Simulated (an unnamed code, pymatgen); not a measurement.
**LiCdCl3: how the pattern answers Li on site 4 exchanged with Cd on site 1**

Space group P4mm (no. 99), a = 4.7672 Å, c = 6.1883 Å.

| site | atom | x | y | z |
| --- | --- | --- | --- | --- |
| 1b | Cd | 1/2 | 1/2 | 0.4459 |
| 2c | Cl | 1/2 | 0 | 0.6214 |
| 1b | Cl | 1/2 | 1/2 | 0.0643 |
| 1a | Li | 0 | 0 | 0.7470 |

A made-up structure: cell and coordinates come from a PBEsol relaxation of a made-up starting structure.

The pattern is calculated, not measured: kinematic powder X-ray diffraction, neutral independent atoms without anomalous dispersion, Lorentz-polarisation factor of an unpolarised beam without monochromator (pymatgen; no thermal factor).

Radiation: Fe Kα (mean) X-rays, λ = 1.93735 Å; lines of intensity 0.1 or more. Sites are counted in the order of the table. The series: Li on site 4 exchanged with Cd on site 1. At x = 0.3 the mixed sites hold 0.7 Cd, 0.3 Li (multiplicity 1); 0.7 Li, 0.3 Cd (multiplicity 1), and the other members scale with x.

The cell is held, so positions stay and only intensities move (strongest line of each pattern = 100).

```
2θ (°)  hkl  x = 0   0.05   0.08    0.3
 18.01  001   69.7   75.8   80.4  100.0
 23.45  100  100.0  100.0  100.0   60.5
 29.73  101   45.2   50.9   55.2   82.1
 33.40  110   13.1   15.3   16.8   25.5
 36.49  002   10.3   10.3   10.3    8.1
 38.20  111   27.1   26.6   26.4   15.6
 43.83  102   30.1   35.1   38.7   59.8
 47.96  200   36.1   42.1   46.4   70.3
 50.30  112   30.5   31.5   32.2   26.8
 51.63  201   18.4   19.9   21.0   25.2
 54.05  210   20.8   20.7   20.7   11.9
 56.02  003    1.6    1.9    2.1    3.5
 57.45  211   15.3   17.2   18.6   26.9
 61.55  103   12.1   12.0   11.9    6.8
 61.73  202    8.5    8.4    8.4    5.8
 66.81  113   22.7   26.3   28.9   42.7
 66.98  212   17.1   19.9   22.0   33.9
 70.16  220   11.2   13.0   14.3   21.7
 73.12  221    6.5    7.0    7.4    8.8
 75.12  300    3.9    3.9    3.9    2.2
 76.78  203    2.6    3.1    3.4    5.8
 77.53  004    0.6    0.6    0.6    0.4
 78.01  301    3.2    3.6    3.9    5.6
 79.97  310    2.5    2.9    3.2    4.9
```

Among lines that reach an intensity of 2 and stay in both lists, at x = 0.3 203 rises most in proportion (2.6 to 5.8) and 103 falls most (12.1 to 6.8). Each list is scaled to its own strongest line, so a change of that line moves all others; ratios of lines are what counts.

The contrast between Li and Cd is 45 electrons for X-rays and 6.77 fm for neutrons (-1.9 and 4.87 fm).

Q: Read x from I(203) = 5.45, I(103) = 8.61.

The ratio I(203)/I(103) runs 0.214 at 0, 0.256 at 0.05, 0.286 at 0.08, 0.849 at 0.3. The sample's 0.633 interpolates to 0.240 on a logarithmic scale of the ratio; the value used was 0.25.

Measured cost of this study's runs, whether or not they are used above (LiCdCl3), all on 4 threads of Intel Xeon 6975P-C (Granite Rapids), shared host:

| program | run | level | atoms | k-mesh | cutoff | runs | wall time |
| --- | --- | --- | --- | --- | --- | --- | --- |
| pymatgen | X-ray powder pattern | – | – | – | – | 5 | 1.2 to 1.5 s each |
| unnamed code | cell relaxation | PBEsol | 5 | 5×5×5 | 420 eV | 1 | 32 s |

[Logs are printed without paths, hosts, clocks, repeated set-up lines and the standing remarks that a program may print on its own settings, such as how far it seeks lower states.]

[A formula made up here can match a known compound.]
